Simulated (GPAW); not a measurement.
# Core-hole calculation of the P K edge in B vacancy in BP monolayer

What would an atomic-resolution core-loss or X-ray measurement see at and around this defect? System: B vacancy in BP monolayer.

Calculated with GPAW 26.7.0; X-ray absorption from dipole matrix elements to empty bands, plane-wave PAW PBE.

## Step 1: The starting structure

The cell holds 13 atoms: 6 B and 7 P. Its edges and angles: a = 8.493 Å, b = 8.493 Å, c = 10.400 Å, α = 90.0°, β = 90.0°, γ = 120.0°. It derives from BP. B vacancy, neutral, in a 14-site supercell of BP monolayer. Vacuum lies along c.

## Step 2: Relaxation

The cell was built by hand, so its atoms are relaxed first: near-edge features follow bond lengths closely.

relax.py

```python
import numpy as np
from ase import Atoms
from ase.parallel import parprint, paropen
from gpaw import GPAW, PW, FermiDirac, Mixer, MixerDif, setup_paths
from ase.optimize import BFGS

atoms = Atoms('B6P7',
    cell=[[-8.025, 2.77994155, 0],
     [1.605, -8.33982464, 0],
     [0, 0, 10.4]],
    scaled_positions=[[0.4285714, 0.1428571, 0.5],
     [0.8571429, 0.2857143, 0.5],
     [0.2857143, 0.4285714, 0.5],
     [0.7142857, 0.5714286, 0.5],
     [0.1428571, 0.7142857, 0.5],
     [0.5714286, 0.8571429, 0.5],
     [0.7588826, 0.8070679, 0.5019416],
     [0.1888866, 0.9526019, 0.4978978],
     [0.6190476, 0.0952381, 0.5],
     [0.0488643, 0.2416179, 0.5025587],
     [0.4761905, 0.3809524, 0.5],
     [0.9047619, 0.5238095, 0.5],
     [0.3333333, 0.6666667, 0.5]],
    magmoms=[0.0, 0.0, 0.0, 0.0, 0.0, 0.0, 0.3, 0.3, 0.0, 0.3, 0.0, 0.0, 0.0],
    pbc=True)
atoms.calc = GPAW(legacy_gpaw=True, mode=PW(400), xc='PBE', setups={},
    kpts={'size': (2, 2, 1), 'gamma': True}, occupations=FermiDirac(0.08),
    charge=0, mixer=MixerDif(0.05, 8, 50), maxiter=150,
    convergence={'density': 0.0001}, txt='relax.txt')
steps = []
opt = BFGS(atoms, logfile='-')
opt.attach(lambda: steps.append([atoms.get_potential_energy(), float(np.linalg.norm(atoms.get_forces(), axis=1).max())]))
done = opt.run(fmax=0.06, steps=35)
out = dict(done=bool(done), steps=steps, frac=atoms.get_scaled_positions().tolist())
import json
with paropen('out.json', 'w') as f:
    json.dump(out, f)
```

Run with:

```console
$ OMP_NUM_THREADS=1 mpirun -n 4 gpaw python relax.py
```

Numbers of over 12 decimals in the logs are rounded to 6 here.

The log of the run:

```text
Input parameters:
  convergence: {density: 0.0001}
  kpts: {gamma: True,
         size: (2, 2, 1)}
  maxiter: 150
  mixer: {backend: pulay,
          beta: 0.05,
          method: difference,
          nmaxold: 8,
          weight: 50}
  mode: {ecut: 400.0,
         name: pw}
  occupations: {fixmagmom: False,
                name: fermi-dirac,
                width: 0.08}
  xc: PBE

Initialize ...

[...]
11 P     0.01211   -0.02318   -0.00602
 12 P     0.00132   -0.00606   -0.02298
Step     Time          Energy          fmax
BFGS:    0 21:37:17      -73.734030        0.703992
BFGS:    1 21:37:43      -73.759788        0.589481
BFGS:    2 21:39:17      -73.797604        0.333783
BFGS:    3 21:40:19      -73.819932        0.392140
[...]
BFGS:   26 21:49:23      -74.328083        0.064423
BFGS:   27 21:49:39      -74.328466        0.042854
[key lines of the parts left out:]
Converged after 8 iterations.
Dipole moment: (5.814566, -6.663329, -0.001294) |e|*Ang
Free energy:    -74.328466
Fermi level: -2.27328
```

Elapsed: 13 min, on 4 MPI ranks of Arm Neoverse V1, shared host; peak memory 0.42 GiB; 52 min of CPU time.

In 27 steps the energy fell by 604 meV (energies extrapolated to zero smearing) and the largest force to 0.043 eV/Å. Atom 8 (P; the text counts from 1, the script from 0) is among those that moved most, by 0.63 Å.

## Step 3: Ground state of the crystal

A plain self-consistent run shows whether there is a gap and which moments survive; both decide the set-up of the core-hole run.

scf.py

```python
import numpy as np
from ase import Atoms
from ase.parallel import parprint, paropen
from gpaw import GPAW, PW, FermiDirac, Mixer, MixerDif, setup_paths
from gpaw.test import gen
setup_paths.insert(0, '.')
gen('P', name='nch1s', xcname='PBE', corehole=(1, 0, 0), write_xml=True)
from gpaw.mpi import world
world.barrier()

atoms = Atoms('B6P7',
    cell=[[-8.025, 2.77994155, 0],
     [1.605, -8.33982464, 0],
     [0, 0, 10.4]],
    scaled_positions=[[0.4201484, 0.1357188, 0.4849045],
     [0.8611738, 0.2855739, 0.5038782],
     [0.2785931, 0.425004, 0.5101532],
     [0.7153412, 0.5738158, 0.5043852],
     [0.1472797, 0.7252478, 0.485335],
     [0.5794726, 0.8549211, 0.5002412],
     [0.772739, 0.8148026, 0.5407348],
     [0.1787175, 0.9541446, 0.4382601],
     [0.6166992, 0.0932175, 0.5005171],
     [0.044127, 0.2319519, 0.5469514],
     [0.4736295, 0.3794851, 0.5000367],
     [0.9075604, 0.524983, 0.4898068],
     [0.334384, 0.668595, 0.4977765]],
    magmoms=[0.0, 0.0, 0.0, 0.0, 0.0, 0.0, 0.3, 0.3, 0.0, 0.3, 0.0, 0.0, 0.0],
    pbc=True)
atoms.calc = calc = GPAW(legacy_gpaw=True, mode=PW(400), xc='PBE', setups={9: 'nch1s'},
    kpts={'size': (4, 4, 1), 'gamma': True}, occupations=FermiDirac(0.05),
    charge=0, mixer=MixerDif(0.05, 8, 50), maxiter=150,
    convergence={'density': 0.0001}, txt='scf.txt')
energy = atoms.get_potential_energy() + calc.get_reference_energy()
ef = calc.get_fermi_level()
out = dict(energy=energy, fermi=ef, forces=atoms.get_forces().tolist(), magmoms=atoms.get_magnetic_moments().tolist())
parprint(f'all-electron energy {energy:.4f} eV, Fermi level {ef:.4f} eV')
ev = np.array([[calc.get_eigenvalues(k, s) for k in range(len(calc.get_ibz_k_points()))] for s in range(calc.get_number_of_spins())])
out['homo'], out['lumo'], out['counts'] = ev[ev < ef].max(), ev[ev > ef].min(), sorted(set((ev < ef).sum((0, 2)).tolist()))
out['filled'] = (ev[:, 0] < ef).sum(1).tolist()
import json
with paropen('out.json', 'w') as f:
    json.dump(out, f)
```

Run with:

```console
$ OMP_NUM_THREADS=1 mpirun -n 4 gpaw python scf.py
```

The log of the run:

```text
Input parameters:
  convergence: {density: 0.0001}
  kpts: {gamma: True,
         size: (4, 4, 1)}
  maxiter: 150
  mixer: {backend: pulay,
          beta: 0.05,
          method: difference,
          nmaxold: 8,
          weight: 50}
  mode: {ecut: 400.0,
         name: pw}
  occupations: {fixmagmom: False,
                name: fermi-dirac,
                width: 0.05}
  setups: {9: nch1s}
  xc: PBE

Initialize ...

[... PAW data sets ...]

Reference energy: -69137.333279  # eV

Spin-polarized calculation.
Initial magnetic moment: 0.900000

[... convergence settings ...]
Symmetries present (total): 1
  [... symmetry matrices ...]

16 k-points: 4 x 4 x 1 Monkhorst-Pack grid + [1/8,1/8,0.000000]
10 k-points in the irreducible part of the Brillouin zone
       k-points in crystal coordinates                weights
   0:     0.00000000    0.00000000    0.00000000          1/16
   1:     0.00000000    0.25000000    0.00000000          2/16
   2:     0.00000000    0.50000000    0.00000000          1/16
   3:     0.25000000   -0.25000000    0.00000000          2/16
   4:     0.25000000    0.00000000    0.00000000          2/16
   5:     0.25000000    0.25000000    0.00000000          2/16
   6:     0.25000000    0.50000000    0.00000000          2/16
   7:     0.50000000    0.00000000    0.00000000          1/16
   8:     0.50000000    0.25000000    0.00000000          2/16
   9:     0.50000000    0.50000000    0.00000000          1/16

Wave functions: Plane wave expansion
  Cutoff energy: 400.000 eV
  Number of coefficients (min, max): 11775, 11818
  Pulay-stress correction: 0.000000 eV/Ang^3 (de/decut=0.000000)
  Using FFTW library
  Wavefunction extrapolation:
    Improved wavefunction reuse through dual PAW basis

Occupation numbers: Fermi-Dirac:
  width: 0.0500  # eV

Eigensolver
   Davidson(niter=2)

Densities:
  Coarse grid: 40*40*48 grid
  Fine grid: 80*80*96 grid
  Total Charge: 0.000000

Density mixing:
  Method: difference
  Backend: pulay
  Linear mixing parameter: 0.05
  old densities: 8
  Width of damping distribution: 1.1
  Damping of long wavelength oscillations: 50

[... Hamiltonian set-up ...]
Number of atoms: 13
Number of atomic orbitals: 52
Number of bands in calculation: 37
Number of valence electrons: 53
Bands to converge: occupied

... initialized

Initializing position-dependent things.

Density initialized from atomic densities
Creating initial wave functions:
  37 bands from LCAO basis set

                 P
            B       B      P
           P       P  B
             PB
                B    P
                        B
                       P

Atomic positions and initial magnetic moments

Positions:
   0 B     -3.153862    0.036117    5.043007    ( 0.0000,  0.0000,  0.0000)
   1 B     -6.452574    0.012377    5.240333    ( 0.0000,  0.0000,  0.0000)
   2 B     -1.553578   -2.769986    5.305593    ( 0.0000,  0.0000,  0.0000)
   3 B     -4.819639   -2.796916    5.245606    ( 0.0000,  0.0000,  0.0000)
   4 B     -0.017897   -5.639011    5.047484    ( 0.0000,  0.0000,  0.0000)
   5 B     -3.278119   -5.518992    5.202508    ( 0.0000,  0.0000,  0.0000)
   6 P     -4.893472   -4.647142    5.623642    ( 0.0000,  0.0000,  0.3000)
[...]
10 P     -3.191803   -1.848177    5.200382    ( 0.0000,  0.0000,  0.0000)
  11 P     -6.440574   -1.855301    5.093991    ( 0.0000,  0.0000,  0.0000)
  12 P     -1.610337   -4.646397    5.176876    ( 0.0000,  0.0000,  0.0000)

Unit cell:
           periodic     x           y           z      points  spacing
  1. axis:    yes   -8.025000    2.779942    0.000000    40     0.1839
  2. axis:    yes    1.605000   -8.339825    0.000000    40     0.1839
  3. axis:    yes    0.000000    0.000000   10.400000    48     0.2167

  Lengths:   8.492862   8.492862  10.400000
  Angles:   90.000000  90.000000 120.000000

Effective grid spacing dv^(1/3) = 0.2038

iter:   1   -77.706443                   +0.8989
iter:   2   -77.465247   -0.73  -0.78    +0.6093
iter:   3   -74.940000   -1.18  -0.79    +0.4361
iter:   4   -74.581100   -1.76  -1.01    +0.4335
iter:   5   -74.337840   -2.12  -1.12    +0.4490
iter:   6   -74.369226   -1.82  -1.35    +0.4486
iter:   7   -74.280253   -2.62  -1.58    +0.4430
iter:   8   -74.282958   -3.02  -1.90    +0.4679
iter:   9   -74.275404c  -3.44  -1.92    +0.5820
iter:  10   -74.265899c  -3.37  -2.05    +0.6172
iter:  11   -74.265245c  -4.04  -2.49    +0.6460
iter:  12   -74.265722c  -4.94  -2.92    +0.6584
iter:  13   -74.268089c  -4.44  -2.97    +0.7420
iter:  14   -74.267903c  -5.46  -3.07    +0.7368
iter:  15   -74.267953c  -5.85  -3.24    +0.7374
iter:  16   -74.267917c  -5.94  -3.34    +0.7384
iter:  17   -74.267936c  -6.88  -3.64    +0.7388
iter:  18   -74.267942c  -6.77  -3.70    +0.7392
iter:  19   -74.267947c  -7.38  -3.87    +0.7396
iter:  20   -74.267959c  -7.30  -3.99    +0.7398
iter:  21   -74.267954c  -7.99c -4.21c   +0.7397

Converged after 21 iterations.

Dipole moment: (5.865598, -6.716798, -0.003163) |e|*Ang

Total magnetic moment: (0.000000, 0.000000, 0.739697)
Local magnetic moments:
   0 B  ( 0.000000,  0.000000,  0.005353)
   1 B  ( 0.000000,  0.000000,  0.004885)
   2 B  ( 0.000000,  0.000000,  0.008538)
   3 B  ( 0.000000,  0.000000,  0.009980)
   4 B  ( 0.000000,  0.000000,  0.005730)
   5 B  ( 0.000000,  0.000000,  0.005549)
   6 P  ( 0.000000,  0.000000,  0.112956)
   7 P  ( 0.000000,  0.000000,  0.003527)
   8 P  ( 0.000000,  0.000000,  0.012365)
   9 P  ( 0.000000,  0.000000,  0.112075)
  10 P  ( 0.000000,  0.000000,  0.011273)
  11 P  ( 0.000000,  0.000000,  0.004089)
  12 P  ( 0.000000,  0.000000,  0.020307)

Energy contributions relative to reference atoms: (reference = -69137.333279)

Kinetic:        +61.711719
Potential:      -61.969064
External:        +0.000000
XC:             -73.860509
Entropy (-ST):   -0.031542
Local:           -0.134328
SIC:             +0.000000
--------------------------
Free energy:    -74.283725
Extrapolated:   -74.267954

Spin contamination: 0.031010 electrons
Showing only first 2 kpts
                      Up                     Down
 Kpt  Band  Eigenvalues  Occupancy  Eigenvalues  Occupancy
  0    24     -3.69090    1.00000     -3.59463    1.00000
  0    25     -3.17556    1.00000     -3.11313    1.00000
  0    26     -2.14962    0.07125     -1.83941    0.00016
  0    27     -1.62564    0.00000     -1.48253    0.00000

  1    24     -3.19257    1.00000     -3.13129    1.00000
  1    25     -2.88563    0.99999     -2.82803    0.99998
  1    26     -2.50822    0.99009     -2.17365    0.11037
  1    27     -1.70486    0.00001     -1.55698    0.00000

Fermi level: -2.27800

No gap
No difference between direct/indirect transitions

Forces in eV/Ang:
  0 B     0.02009   -0.04939    0.00480
  1 B     0.11633    0.00199   -0.07114
  2 B    -0.07397   -0.03363   -0.02353
  3 B     0.05755    0.00301    0.02984
  4 B     0.11173    0.09634    0.03724
  5 B     0.10782   -0.07737    0.00306
  6 P     0.01423    0.08082   -0.01104
[...]
10 P    -0.00193    0.02768   -0.01637
 11 P    -0.06997   -0.07633    0.00653
 12 P    -0.08322    0.01788   -0.03285
Scalar-relativistic atomic PBE calculation for P (Phosphorus, Z=15)
Core hole in 1s state (1s occupation: 2.0)
450 radial gridpoints.
|------------------------------------------------|
|------------------------------------------------|
[... the atom generator's iteration count ...]

Energy contributions:
-------------------------
Kinetic:     +342.906436
XC:           -22.991824
Potential:   -661.790396
-------------------------
Total:       -341.875784

state      eigenvalue         ekin         rmax
-----------------------------------------------
1s^2.0 :   -76.579645   106.980195        0.068
2s^2.0 :    -6.393391    15.726762        0.419
2p^6.0 :    -4.575064    14.823216        0.354
3s^2.0 :    -0.513310     2.126100        1.575
3p^3.0 :    -0.202354     1.433676        1.835
-----------------------------------------------
(units: Bohr and Hartree)

Generating PAW setup
Kinetic energy of the core from tauc = 335.182992
Cutoffs:
rc(s)=1.800
rc(p)=1.800
rc(d)=1.800
rc(vbar)=1.620
rc(comp)=1.800
rc(nct)=1.800

Kinetic energy of the core states: 334.353209
Charge: 0.0
Core electrons: 10.0
Valence electrons: 5.0
Pseudo-core charge: 0.177519
Shape function alpha=3.086
Pseudo-electron charge 5.446445
state    eigenvalue         norm
--------------------------------
3s(2) :    -0.513310     1.123125
*s    :     0.486690
3p(3) :    -0.202354     1.007558
*p    :     0.797646
*d    :     0.000000
--------------------------------

Diagonalizing with gridspacing h=0.050

state   all-electron     PAW
-------------------------------
3s:      -0.513310    -0.513614
3p:      -0.202354    -0.202609
*d:                    0.037583
*f:                    0.071811
-------------------------------
all-electron energy -69211.6012 eV, Fermi level -2.2780 eV
```

It took 86 s on 4 MPI ranks; peak memory 0.32 GiB; 5.7 min of CPU time.

The mesh shows no gap, so the system is treated as a metal and the core electron is put at the Fermi level (neutral cell).

## Step 4: Cell without a hole, the energy reference

The photon energy needs a difference of total energies, so the cell and mesh of the coming hole run are first run without a hole.

Edit scf.py of step 3 so:

```diff
@@ -30,3 +30,3 @@
 atoms.calc = calc = GPAW(legacy_gpaw=True, mode=PW(400), xc='PBE', setups={9: 'nch1s'},
-    kpts={'size': (4, 4, 1), 'gamma': True}, occupations=FermiDirac(0.05),
+    kpts={'size': (3, 3, 1), 'gamma': True}, occupations=FermiDirac(0.1),
     charge=0, mixer=MixerDif(0.05, 8, 50), maxiter=150,
```

The log of the run:

```text
Input parameters:
  convergence: {density: 0.0001}
  kpts: {gamma: True,
         size: (3, 3, 1)}
  maxiter: 150
  mixer: {backend: pulay,
          beta: 0.05,
          method: difference,
          nmaxold: 8,
          weight: 50}
  mode: {ecut: 400.0,
         name: pw}
  occupations: {fixmagmom: False,
                name: fermi-dirac,
                width: 0.1}
  setups: {9: nch1s}
  xc: PBE

Initialize ...

[...]
3s(2) :    -0.513310     1.123125
*s    :     0.486690
3p(3) :    -0.202354     1.007558
*p    :     0.797646
*d    :     0.000000
--------------------------------

Diagonalizing with gridspacing h=0.050

state   all-electron     PAW
-------------------------------
3s:      -0.513310    -0.513614
3p:      -0.202354    -0.202609
*d:                    0.037583
*f:                    0.071811
-------------------------------
all-electron energy -69211.6052 eV, Fermi level -2.2778 eV
[key lines of the parts left out:]
Converged after 19 iterations.
Dipole moment: (5.873722, -6.725111, -0.004696) |e|*Ang
Free energy:    -74.348528
Fermi level: -2.27780
```

Run time: 50 s. Hardware: 4 MPI ranks; peak memory 0.29 GiB; 3.3 min of CPU time.

Reference energy: -69211.605 eV with the cores included.

(Part 1 of 2 ends here.)

[Banner, clock and machine lines of the logs are left out without a mark of their own.]

[Logs are printed without paths, hosts, clocks, repeated set-up lines and the standing remarks that a program may print on its own settings, such as how far it seeks lower states.]

[Hosts, paths, dates, database ids (printed as entryN), source tags and the programs' standing remarks are cut or masked in the printed files.]

[Lists of maxima count a maximum above −3 eV only where it reaches 4 % of the highest in the window and stands out from its surroundings by 2 % of it (1.5 % where it reaches 55 %); shoulders and weaker maxima are passed over, and of the rest the first, up to two pre-edge ones and the few strongest are named.]
